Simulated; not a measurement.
Records of electronic-structure calculations.

```cif
data_biau8
_symmetry_space_group_name_H-M 'P 1'
_symmetry_Int_Tables_number 1
_cell_length_a 2.8850
_cell_length_b 2.8850
_cell_length_c 36.8447
_cell_angle_alpha 90.000
_cell_angle_beta 90.000
_cell_angle_gamma 60.000
_cell_volume 265.58
loop_
_atom_site_label
_atom_site_type_symbol
_atom_site_fract_x
_atom_site_fract_y
_atom_site_fract_z
_atom_site_occupancy
Au1 Au 0.33333 0.33333 0.23744 1
Au2 Au 0.66667 0.66667 0.30546 1
Au3 Au 0.00000 0.00000 0.37213 1
Au4 Au 0.33333 0.33333 0.43607 1
Au5 Au 0.66667 0.66667 0.50000 1
Au6 Au 0.00000 0.00000 0.56393 1
Au7 Au 0.33333 0.33333 0.63074 1
Au8 Au 0.66667 0.66667 0.69848 1
Bi9 Bi 0.00000 0.00000 0.77739 1
_calc_subject 'Slab bands of 1 layer of Bi on Au(111)'
_calc_method 'plane-wave DFT, PBE, built-in PAW (and 2 further levels or steps)'
_calc_program 'unnamed code'
_calc_settings_of_one_run 'cutoff 420 eV, 18×18×1 k-mesh, Fermi-Dirac occupations, smearing width 0.05 eV, surface 1 layer of Bi on Au(111), PAW set soft 2'
_calc_cost '5 runs, 35 min in all on 4 threads of Arm Neoverse V1, shared host (the runs of this entry)'
_calc_notes 'The program’s warnings: xc potential rough in thin density. The in-plane lattice is held at a typed value, so part of the relaxation answers the strain against the functional’s own lattice constant. Image-potential states are missing at this level, since the potential falls off too fast in the vacuum.'
_calc_work_function_upper_face '3.72 eV'
_calc_work_function_lower_face '5.30 eV'
_calc_largest_split_over_2k_that_stays_linear_in_k '0.803 eV Å'
_calc_level_with_weight_on_the_outer_layers_nearest_the_fermi_level_at_k '1.68 eV'
_calc_level_with_weight_on_the_outer_layers_nearest_the_fermi_level_at_m '-0.608 eV'
```

[Logs are printed without paths, hosts, clocks, repeated set-up lines and the standing remarks that a program may print on its own settings, such as how far it seeks lower states.]

[Hosts, paths, dates, database ids (printed as entryN), source tags and the programs' standing remarks are cut or masked in the printed files.]

[Maps of the electrostatic potential energy from the program leave out the sawtooth potential of an applied field or a dipole correction, so their vacuum need not be flat; planar profiles and work functions include it.]
